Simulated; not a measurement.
**Collinear magnetic orders of 1 ML Mn on Ta(110), 2 substrate layers**

Aim: find out whether 1 ML Mn on Ta(110), 2 substrate layers carries moments, and which collinear order costs least.

Main program and level: unnamed code; PBEsol; plane-wave spin-polarised DFT, collinear, PAW, relaxation of atoms; PAW set soft_1.

### Step 1. The starting structure

The cell holds 3 atoms: 2 Ta and 1 Mn. Its edges and angles: a = 2.860 Å, b = 2.860 Å, c = 18.472 Å, α = 90.0°, β = 90.0°, γ = 109.5°. pseudomorphic film on the measured substrate lattice, hard-sphere layer spacings, unrelaxed, 14 A of vacuum. Vacuum lies along c.

### Step 2. Coarse relaxation

The atoms that the input leaves free are moved downhill until their forces fall under the threshold; the cell stays fixed.

The input, input.yaml:

```yaml
crystal:
  lattice:
    - [1.65128, -2.335263, 0.0]
    - [1.65128, 2.335263, 0.0]
    - [0.0, 0.0, 18.471509]
  atoms:
    - { symbol: Ta, position: [0.0, 0.0, 0.378962] }
    - { symbol: Ta, position: [0.5, 0.5, 0.505387] }
    - { symbol: Mn, position: [0.0, 0.0, 0.621038], spin: 3.5 }
magnetization:
  spin_polarized: true
kpoints:
  mp_grid: { grid: [8, 8, 1] }
hamiltonian:
  xc: pbesol
  pseudopotentials: { kind: paw, paw: { folder: soft_1 }, xc_functional: pbe }
scf:
  occupations: { method: fermi_dirac, width: 0.1 }
  lower_state_search: "off"
relax:
  adjacent_minimum: "off"
  f_tol: 0.05
  max_steps: 40
```

Command:

```sh
dft run input.yaml --threads 4 --pin off --max-ram 8192MiB --backend cpu --events-out ev --progress --plain --runs-dir out
```

Numbers of over 12 decimals in the logs are rounded to 6 here.

Output:

```text
Engine: dft, aarch64-unknown-linux-gnu
Pseudopotentials: kind: paw
Pseudopotential: Ta, paw, valence charge 13, recommended cutoff 420 eV (normal), soft_1/Ta.paw
Pseudopotential: Mn, paw, valence charge 15, recommended cutoff 420 eV (normal), soft_1/Mn.paw
Functional definition: PBEsol
  exchange = pbesol_x
  correlation = pbesol_c
Crystal: 3 atoms, lattice volume = 142.459 Å³
Basis set: ecut = 420 eV, 2803 PW (Γ), exchange–correlation on 40×40×250 points (8 copies of the dense FFT grid, shifted against one another)
Bands: 27, of which v1, the nominal top of the filled ones, is band 21 counted from 1 (20 counted from 0)
Symmetry: 4 space group operations
Space group: Cmm2 (ITA 35), of the structure as read, at distance tolerance 5.2e-5 Å
Magnetic group: BNS 35.165 (UNI 263), of the structure as read, at distance tolerance 5.2e-5 Å
k-points: 21 of 64
Non-local potential: Ta, projectors of the file, l = 0: 3, l = 1: 2, l = 2: 2, l = 3: 1
Non-local potential: Mn, projectors of the file, l = 0: 3, l = 1: 2, l = 2: 3, l = 3: 1
PAW form: soft (Blöchl's): semilocal exchange-correlation on the pseudo side does not see the compensation charge
PAW frozen core: Ta, regenerated for the run's functional, and the local potential with it (the file was generated under x = pbe(κ = 0.804, μ = 0.219515), c = pbe(β = 0.066725))
PAW frozen core: Mn, regenerated for the run's functional, and the local potential with it (the file was generated under x = pbe(κ = 0.804, μ = 0.219515), c = pbe(β = 0.066725))
PAW one-centre angular grid: Ta, 590 points (default); XC on 64 Gauss nodes
PAW one-centre angular grid: Mn, 590 points (default); XC on 64 Gauss nodes
Initial density: superposition of atomic densities (neutral atoms: chi_scale 0, normalization atom)
Starting moments: Σ|m| = 3.5 μB on 1 of 3 sites
Initial wavefunctions: pseudopotential atomic-orbital guess
Functional: x = pbesol(κ = 0.804, μ = 0.123457), c = pbesol(β = 0.046)
SCF iter   1: F=—  HF=-23482.599133 eV  |F-HF|=—  |Δ(HF+E_count)|=         —  Δρ=2.20e-2 (↑2.20e-2 ↓2.08e-2)  dr2=1.76e1  dr2_m=3.98e-2  M=3.331 μB ∫|m|=3.703 μB  β_m=0.30  ethr=3.10e-3  ⟨swp⟩=7.4  Hψ=5291  notcnv=0
preconditioner: auto → LDOS  [metal: Δε(μ)=0.027 eV  Ē_g=4.443 eV  σ=0.100 eV  W_gap=0.07  n_scr=12 (ndim 8)  ℏωp=12.8 eV  f_vac=0.530  D(μ)=3.44/eV (n_scr^D=12)]
spin=Collinear: LDOS preconditioning applied to the charge; magnetization (m = ρ↑ − ρ↓) channel mixes plain (no charge-response kernel on spin).
SCF iter   2: F=—  HF=-23481.269821 eV  |F-HF|=—  |Δ(HF+E_count)|=    1.33e0  Δρ=1.40e-2 (↑1.38e-2 ↓1.40e-2)  dr2=7.67e0  dr2_m=2.06e-2  M=3.290 μB ∫|m|=3.751 μB  β_m=0.30  ethr=3.10e-3  ⟨swp⟩=2.1  Hψ=2029  notcnv=0
SCF iter   3: F=—  HF=-23480.704480 eV  |F-HF|=—  |Δ(HF+E_count)|=   5.65e-1  Δρ=8.10e-3 (↑8.10e-3 ↓7.19e-3)  dr2=2.53e0  dr2_m=1.31e-2  M=3.143 μB ∫|m|=3.692 μB  β_m=0.30  ethr=3.10e-3  ⟨swp⟩=3.4  Hψ=2340  notcnv=0
SCF iter   4: F=—  HF=-23480.673844 eV  |F-HF|=—  |Δ(HF+E_count)|=   3.06e-2  Δρ=7.25e-3 (↑7.25e-3 ↓5.50e-3)  dr2=1.40e0  dr2_m=8.20e-3  M=3.168 μB ∫|m|=3.758 μB  β_m=0.30  ethr=3.10e-3  ⟨swp⟩=1.7  Hψ=1462  notcnv=0
SCF iter   5: F=—  HF=-23480.675197 eV  |F-HF|=—  |Δ(HF+E_count)|=   1.35e-3  Δρ=5.22e-3 (↑5.22e-3 ↓1.67e-3)  dr2=3.28e-1  dr2_m=9.50e-3  M=3.200 μB ∫|m|=3.830 μB  β_m=0.30  ethr=3.10e-3  ⟨swp⟩=1.5  Hψ=1165  notcnv=0
SCF iter   6: F=—  HF=-23480.673455 eV  |F-HF|=—  |Δ(HF+E_count)|=   1.74e-3  Δρ=3.35e-3 (↑3.35e-3 ↓2.91e-3)  dr2=6.37e-2  dr2_m=1.11e-2  M=3.247 μB ∫|m|=3.898 μB  β_m=0.30  ethr=8.00e-4  ⟨swp⟩=1.6  Hψ=1325  notcnv=0
Mixer restart at iter 6: flushing history
spin-set hold released at iteration 6 (the charge has settled, or the pull on large starting moments outlasts its swing): the magnetisation degrees of freedom join the quasi-Newton model from the next iteration; the mixer history was flushed
SCF iter   7: F=—  HF=-23480.675074 eV  |F-HF|=—  |Δ(HF+E_count)|=   1.62e-3  Δρ=2.89e-3 (↑2.89e-3 ↓2.74e-3)  dr2=1.95e-2  dr2_m=9.68e-3  M=3.271 μB ∫|m|=3.942 μB  β_m=0.65  ethr=1.55e-4  ⟨swp⟩=1.5  Hψ=1243  notcnv=0
SCF iter   8: F=—  HF=-23480.685011 eV  |F-HF|=—  |Δ(HF+E_count)|=   9.94e-3  Δρ=2.58e-3 (↑8.17e-4 ↓2.58e-3)  dr2=2.59e-2  dr2_m=3.58e-3  M=3.341 μB ∫|m|=4.061 μB  β_m=0.82  ethr=4.76e-5  ⟨swp⟩=1.8  Hψ=1404  notcnv=0
SCF iter   9: F=—  HF=-23480.687266 eV  |F-HF|=—  |Δ(HF+E_count)|=   2.26e-3  Δρ=1.43e-3 (↑1.43e-3 ↓8.68e-4)  dr2=1.05e-2  dr2_m=1.44e-3  M=3.357 μB ∫|m|=4.096 μB  β_m=0.91  ethr=4.76e-5  ⟨swp⟩=2.0  Hψ=1388  notcnv=0
SCF iter  10: F=—  HF=-23480.687869 eV  |F-HF|=—  |Δ(HF+E_count)|=   6.03e-4  Δρ=5.85e-4 (↑5.85e-4 ↓5.80e-4)  dr2=3.81e-3  dr2_m=1.45e-5  M=3.381 μB ∫|m|=4.130 μB  β_m=0.70  ethr=2.57e-5  ⟨swp⟩=2.0  Hψ=1587  notcnv=0
SCF iter  11: F=—  HF=-23480.687659 eV  |F-HF|=—  |Δ(HF+E_count)|=   2.10e-4  Δρ=1.18e-4 (↑8.35e-5 ↓1.18e-4)  dr2=1.29e-4  dr2_m=7.64e-6  M=3.377 μB ∫|m|=4.127 μB  β_m=0.79  ethr=9.30e-6  ⟨swp⟩=1.7  Hψ=1208  notcnv=0
SCF iter  12: F=-23480.687703 eV  HF=-23480.687699 eV  |F-HF|=4.26e-6  |Δ(HF+E_count)|=   4.01e-5  Δρ=5.05e-5 (↑5.05e-5 ↓4.52e-5)  dr2=5.86e-6  dr2_m=2.10e-6  M=3.377 μB ∫|m|=4.129 μB  ethr=1.52e-7  ⟨swp⟩=3.0  Hψ=4175  notcnv=0
SCF 1 converged in 12 iterations: F = -23480.687703 eV  dr2 = 5.86e-6
[...]
relax step   1: F+E_penalty+E_count = -23480.68770318 eV  Δ(F+E_penalty+E_count) = +0.000e0 eV  max|allowed force component| = 7.654e-1 eV/Å  Δτ_max = 0.0000 Å  (12 SCF iters, dr2 threshold 6.25e-5 eV, accepted)
[...]
relax step   2: F+E_penalty+E_count = -23480.76569068 eV  Δ(F+E_penalty+E_count) = -7.799e-2 eV  max|allowed force component| = 7.219e-1 eV/Å  Δτ_max = 0.1946 Å  (7 SCF iters, dr2 threshold 3.66e-5 eV, accepted)
[...]
relax step   4: F+E_penalty+E_count = -23480.79916128 eV  Δ(F+E_penalty+E_count) = -8.842e-4 eV  max|allowed force component| = 1.766e-2 eV/Å  Δτ_max = 0.0076 Å  (8 SCF iters, accepted)
SCF converged after 8 iterations
Magnetization: 3.2120 μB (22.1060 up, 18.8940 down)
Absolute magnetization: 3.8951 μB (∫|ρ↑−ρ↓|, with the PAW one-centre terms)
Spin contamination: 0.3723 ħ² per cell (⟨S²⟩ above its minimum at these occupations)
Per-site moments (μB) at R_I (Å): [(0.030815, 1.140251), (-0.175340, 1.063002), (3.157927, 1.063002)]
Free energy (F): -23480.799161 eV
Harris-Foulkes:  -23480.799161 eV  (|F-HF|=1.55e-9)
Internal energy: -23480.669531 eV  (E = F + TS)
E sigma→0 (E₀):  -23480.734346 eV
Entropy (-TS):   -0.129630 eV (-43.210 meV/atom)
Fermi energy:    3.563058 eV
--- Per-component energies (eV) ---
  E_band       = -1010.393817
  E_kinetic    = 1101.292552
  E_local      = -30396.587710  (includes V_loc(G=0)·N_el)
  E_nonlocal   = 447.126122
  E_hartree    = 14500.483761
  E_xc         = -742.397225
  E_vxc        = -601.315391  (∫ρ·V_xc dr)
  E_paw        = -17662.300897  (= ΣΔE_a)
  E_vpaw       = -561.875825  (= ΣTr[D̂ρ^β])
  E_aug_tail   = 0.000300  (compensation charges beyond the density's cutoff)
  E_ewald      = 9271.116491
  E_core_change = 0.597076  (= ΣΔE_core)
  E_smearing   = -0.129630  (= −TS)
  E_closure    = 0.000000  (closes the sum)
  Σ components = -23480.799161   (vs F -23480.799161, Δ=0.00e0)
--- Forces (eV/Å), atoms counted from 1 ---
  atom   1  Ta     0.00000000     0.00000000    -0.00159721
  atom   2  Ta     0.00000000     0.00000000     0.01765037
  atom   3  Mn     0.00000000     0.00000000    -0.01608482
  max |Σ_I F_I| component: 3.17e-5 eV/Å
--- Relaxed structure (4 steps of the walk, 4 accepted, 0 SCFs on fresh bases) ---
  F+E_penalty+E_count = -23480.79916128 eV   max|allowed force component| = 1.766e-2 eV/Å
  atoms:
    - { symbol: Ta, position: [0.0, 0.0, 0.386085] }
    - { symbol: Ta, position: [0.500000, 0.500000, 0.506098] }
    - { symbol: Mn, position: [0.0, 0.0, 0.613204] }
```

Run time: 25 s. Hardware: 4 threads of Arm Neoverse N1, shared host; peak memory 0.47 GiB; 94 s of CPU time.

Relaxation path:

| step | energy less that of the first step (eV) | largest force component (eV/Å) |
| --- | --- | --- |
| 1 | 0.0000 | 0.7654 |
| 2 | -0.0780 | 0.7219 |
| 3 | -0.1106 | 0.1347 |
| 4 | -0.1115 | 0.0177 |

Forces are held to the 4 operations that the run works with; a distortion that breaks them can't arise in this run.

The atoms that moved most (Å):

| atom | dx | dy | dz | length |
| --- | --- | --- | --- | --- |
| Mn3 | 0.000 | 0.000 | -0.145 | 0.145 |
| Ta1 | 0.000 | 0.000 | 0.132 | 0.132 |
| Ta2 | 0.000 | 0.000 | 0.013 | 0.013 |

The relaxed structure:

```cif
data_structure
_symmetry_space_group_name_H-M 'P 1'
_symmetry_Int_Tables_number 1
_cell_length_a 2.8601
_cell_length_b 2.8601
_cell_length_c 18.4715
_cell_angle_alpha 90.000
_cell_angle_beta 90.000
_cell_angle_gamma 109.471
_cell_volume 142.46
loop_
_atom_site_label
_atom_site_type_symbol
_atom_site_fract_x
_atom_site_fract_y
_atom_site_fract_z
_atom_site_occupancy
Ta1 Ta 0.00000 0.00000 0.38608 1
Ta2 Ta 0.50000 0.50000 0.50610 1
Mn3 Mn 0.00000 0.00000 0.61320 1
```

The relaxation ends 37 meV an atom lower, with a largest force component of 0.018 eV/Å.

### Step 3. Relaxing the structure

Starting from the last geometry, the atoms are relaxed further.

input.yaml, the sections that differ from step 2:

```yaml
crystal:
  lattice:
    - [1.65128, -2.335263, 0.0]
    - [1.65128, 2.335263, 0.0]
    - [0.0, 0.0, 18.471509]
  atoms:
    - { symbol: Ta, position: [0.0, 0.0, 0.38608492] }
    - { symbol: Ta, position: [0.5, 0.5, 0.50609825] }
    - { symbol: Mn, position: [0.0, 0.0, 0.61320383], spin: 3.5 }
kpoints:
  mp_grid: { grid: [12, 12, 1] }
relax:
  adjacent_minimum: "off"
  f_tol: 0.01
  max_steps: 60
# magnetization, hamiltonian, scf: as in step 2
```

Output:

```text
[...]
Crystal: 3 atoms, lattice volume = 142.459 Å³
Basis set: ecut = 420 eV, 2803 PW (Γ), exchange–correlation on 40×40×250 points (8 copies of the dense FFT grid, shifted against one another)
Bands: 27, of which v1, the nominal top of the filled ones, is band 21 counted from 1 (20 counted from 0)
Symmetry: 4 space group operations
[...]
k-points: 43 of 144
[...]
Starting moments: Σ|m| = 3.5 μB on 1 of 3 sites
[...]
SCF iter   1: F=—  HF=-23483.051779 eV  |F-HF|=—  |Δ(HF+E_count)|=         —  Δρ=2.38e-2 (↑2.05e-2 ↓2.38e-2)  dr2=2.18e1  dr2_m=2.70e-2  M=3.227 μB ∫|m|=3.601 μB  β_m=0.30  ethr=3.10e-3  ⟨swp⟩=7.6  Hψ=11260  notcnv=0
[...]
SCF iter  14: F=-23480.804909 eV  HF=-23480.804909 eV  |F-HF|=2.37e-7  |Δ(HF+E_count)|=   1.29e-6  Δρ=4.78e-6 (↑3.56e-6 ↓4.78e-6)  dr2=3.54e-7  dr2_m=1.51e-8  M=3.233 μB ∫|m|=3.915 μB  ethr=6.10e-9  ⟨swp⟩=4.6  Hψ=7321  notcnv=0
SCF 1 converged in 14 iterations: F = -23480.804909 eV  dr2 = 3.54e-7
[...]
relax step   1: F+E_penalty+E_count = -23480.80490859 eV  Δ(F+E_penalty+E_count) = +0.000e0 eV  max|allowed force component| = 5.422e-2 eV/Å  Δτ_max = 0.0000 Å  (14 SCF iters, dr2 threshold 2.50e-6 eV, accepted)
[...]
relax step   2: F+E_penalty+E_count = -23480.80445040 eV  Δ(F+E_penalty+E_count) = +4.582e-4 eV  max|allowed force component| = 9.601e-2 eV/Å  Δτ_max = 0.0153 Å  (8 SCF iters, dr2 threshold 1.84e-7 eV, rejected (line search))
[...]
relax step   3: F+E_penalty+E_count = -23480.80514223 eV  Δ(F+E_penalty+E_count) = -2.336e-4 eV  max|allowed force component| = 8.572e-4 eV/Å  Δτ_max = 0.0054 Å  (7 SCF iters, accepted)
SCF converged after 7 iterations
Magnetization: 3.2399 μB (22.1200 up, 18.8800 down)
Absolute magnetization: 3.9210 μB (∫|ρ↑−ρ↓|, with the PAW one-centre terms)
[...]
Per-site moments (μB) at R_I (Å): [(0.038377, 1.137399), (-0.179339, 1.063313), (3.176781362204, 1.063313)]
Free energy (F): -23480.805142 eV
[...]
Internal energy: -23480.677618 eV  (E = F + TS)
E sigma→0 (E₀):  -23480.741380 eV
Entropy (-TS):   -0.127524 eV (-42.508 meV/atom)
Fermi energy:    3.551832 eV
[...]
--- Forces (eV/Å), atoms counted from 1 ---
  atom   1  Ta     0.00000000     0.00000000    -0.00021889
  atom   2  Ta     0.00000000     0.00000000    -0.00072942
  atom   3  Mn     0.00000000     0.00000000     0.00081161
  max |Σ_I F_I| component: 1.37e-4 eV/Å
--- Relaxed structure (3 steps of the walk, 2 accepted, 0 SCFs on fresh bases) ---
  F+E_penalty+E_count = -23480.80514223 eV   max|allowed force component| = 8.572e-4 eV/Å
  atoms:
    - { symbol: Ta, position: [0.0, 0.0, 0.386379] }
    - { symbol: Ta, position: [0.500000, 0.500000, 0.505925] }
    - { symbol: Mn, position: [0.0, 0.0, 0.613084] }
```

It took 39 s on 4 threads; peak memory 0.58 GiB; 2.5 min of CPU time.

Step by step:

| step | energy less that of the first step (eV) | largest force component (eV/Å) |
| --- | --- | --- |
| 1 | 0.0000 | 0.0542 |
| 2 | 0.0005 | 0.0960 |
| 3 | -0.0002 | 0.0009 |

Relaxation step 2 was tried and not accepted.

Forces are held to the 4 operations that the run works with; a distortion that breaks them can't arise in this run.

Final coordinates:

```xyz
3
Lattice="1.6513 -2.3353 0.0000 1.6513 2.3353 0.0000 0.0000 0.0000 18.4715" Properties=species:S:1:pos:R:3
Ta    0.0000    0.0000    7.1370
Ta    1.6513    0.0000    9.3452
Mn    0.0000    0.0000   11.3246
```

### Step 4. Run 1 (ferro +)

The first start has every moment pointing the same way.

input.yaml, the sections that differ from step 3:

```yaml
crystal:
  lattice:
    - [1.65128, -2.335263, 0.0]
    - [1.65128, 2.335263, 0.0]
    - [0.0, 0.0, 18.471509]
  atoms:
    - { symbol: Ta, position: [0.0, 0.0, 0.38637853] }
    - { symbol: Ta, position: [0.5, 0.5, 0.50592489] }
    - { symbol: Mn, position: [0.0, 0.0, 0.61308358], spin: 3.5 }
checkpoint:
  write: ground.run
  compress: false
  write_wavefunctions: false
  write_every: 100000
# magnetization, kpoints, hamiltonian, scf: as in step 3
# relax: removed
```

Output:

```text
[...]
Crystal: 3 atoms, lattice volume = 142.459 Å³
Basis set: ecut = 420 eV, 2803 PW (Γ)
Bands: 27, of which v1, the nominal top of the filled ones, is band 21 counted from 1 (20 counted from 0)
Symmetry: 4 space group operations
[...]
k-points: 43 of 144
[...]
Starting moments: Σ|m| = 3.5 μB on 1 of 3 sites
[...]
SCF iter   1: F=—  HF=-23483.057160 eV  |F-HF|=—  |Δ(HF+E_count)|=         —  Δρ=2.36e-2 (↑2.05e-2 ↓2.36e-2)  dr2=2.16e1  dr2_m=2.67e-2  M=3.236 μB ∫|m|=3.609 μB  β_m=0.30  ethr=3.10e-3  ⟨swp⟩=7.6  Hψ=11262  notcnv=0
[...]
SCF iter  15: F=-23480.805174 eV  HF=-23480.805174 eV  |F-HF|=2.01e-8  |Δ(HF+E_count)|=   8.91e-8  Δρ=2.58e-6 (↑2.58e-6 ↓1.61e-6)  dr2=3.57e-8  dr2_m=3.18e-9  M=3.240 μB ∫|m|=3.920 μB  ethr=2.44e-10  ⟨swp⟩=3.0  Hψ=5073  notcnv=0
SCF 1 converged in 15 iterations: F = -23480.805174 eV  dr2 = 3.57e-8
[...]
SCF converged after 15 iterations
Magnetization: 3.2400 μB (22.1200 up, 18.8800 down)
Absolute magnetization: 3.9210 μB (∫|ρ↑−ρ↓|, with the PAW one-centre terms)
[...]
Per-site moments (μB) at R_I (Å): [(0.038419, 1.137399), (-0.179351, 1.063313), (3.176761, 1.063313)]
Free energy (F): -23480.805174 eV
[...]
Internal energy: -23480.677651 eV  (E = F + TS)
E sigma→0 (E₀):  -23480.741412 eV
Entropy (-TS):   -0.127523 eV (-42.508 meV/atom)
Fermi energy:    3.551876 eV
[...]
```

Run time: 18 s. Hardware: 4 threads; peak memory 0.53 GiB; 70 s of CPU time.

Site moment by atom:

| atom | site moment (μB) |
| --- | --- |
| Ta1 | 0.04 |
| Ta2 | -0.18 |
| Mn3 | 3.18 |

The run ends ferromagnetic, with moments up to 3.18 μB.

(Continued in part 2 of 2.)

[Logs and program files are shortened in this print: banners, set-up blocks, solver, clock and traceback lines can be left out without a mark of their own.]

[Logs are printed without paths, hosts, clocks, repeated set-up lines and the standing remarks that a program may print on its own settings, such as how far it seeks lower states.]

[Hosts, paths, dates, database ids (printed as entryN), source tags and the programs' standing remarks are cut or masked in the printed files.]

[Where a cell is said to come from a database of computed structures, the database is the Materials Project.]
